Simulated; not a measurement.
Entries from a set of simulations; values are calculated unless marked as measured.

```
Ce5ZrS6 (Ce on 83 % of the Zr sites, one arrangement): spectral function in the 
1.0
     2.85600   -2.85600   -5.71200
     2.85600    5.71200    2.85600
     2.85600   -2.85600    5.71200
Ce Zr S
5 1 6
Direct
  0.66667 0.33333 0.00000
  0.50065 0.00131 0.50000
  0.83268 0.66536 0.50000
  0.99508 0.99015 0.00000
  0.33826 0.67651 0.00000
  0.16667 0.33333 0.50000
  0.77139 0.01640 0.26318
  0.56194 0.65026 0.73682
  0.93134 0.33333 0.74314
  0.08832 0.65026 0.26318
  0.40200 0.33333 0.25686
  0.24501 0.01640 0.73682
# method: DFT, PBE+U, plane-wave PAW, default files, scalar-relativistic (and 1 further level or step)
# program: unnamed code
# settings of one run: cutoff 420 eV, 4×4×4 k-mesh, Fermi-Dirac occupations, smearing width 0.02 eV, collinear spin, photon energies (21.2, 60, 1486.7, 2984.3, 5414.7) eV, gaussian fwhm 0.35 eV, lorentzian fwhm at zero 0.2 eV, lorentzian slope 0.03 eV per eV, sample temperature 20 K, light linear, emission gaussian fwhm 0.2 eV, DOS method Gaussian, spectral half width 0.2 eV, supercell matrix ([-2, 0, 1], [1, 0, 1], [0, 2, -1]), primitive lattice ([-0.0, 2.856, 2.856], [2.856, 0.0, 2.856], [2.856, 2.856, -0.0]) Å, paw, starting moments 1 1 1 1 1 0 0 0 0 0 0 0 μB
# cost: 3 runs, 34 min in all on 4 threads of Intel Xeon Platinum 8375C at 2.90GHz (Ice Lake), shared host (the runs of this entry)
# notes: The structure was built from a prototype and need not be the compound’s stable phase. In doubt: warnings of the run leave room for a lower electronic state (in some of the runs), so energies may not be the lowest and differences between runs may mislead; a part-filled 4f shell, where there is one, can sit in one of many states, so energies may not be the lowest and differences between runs may mislead; derivatives with an open 4f shell can jump between states, which bears on forces and vibrations. The run is spin-polarised, with a total moment of 5.28 μB a cell (absolute 5.53). The program’s warnings: [rest of the remark cut]
# least gap of the main run, on its meshes and path: under 0.05 eV or none
# weight of the stored levels near the edges (6 eV each way at most) held by levels of under half a state: 42 %, in 22.0 levels a point
# strongest listed peak within 13 eV of the zero, at 1486.7 eV: 3.0 eV binding, mostly Ce 4f
# strongest listed peak within 13 eV of the zero, at 21.2 eV: 4.7 eV binding, mostly S 3p
# Ce 4f centre of the filled part: -3.05 eV (1.1 states an atom)
```

[Logs are printed without paths, hosts, clocks, repeated set-up lines and the standing remarks that a program may print on its own settings, such as how far it seeks lower states.]

[Hosts, paths, dates, database ids (printed as entryN), source tags and the programs' standing remarks are cut or masked in the printed files.]

[Maps of the electrostatic potential energy from the program leave out the sawtooth potential of an applied field or a dipole correction, so their vacuum need not be flat; work functions include it.]
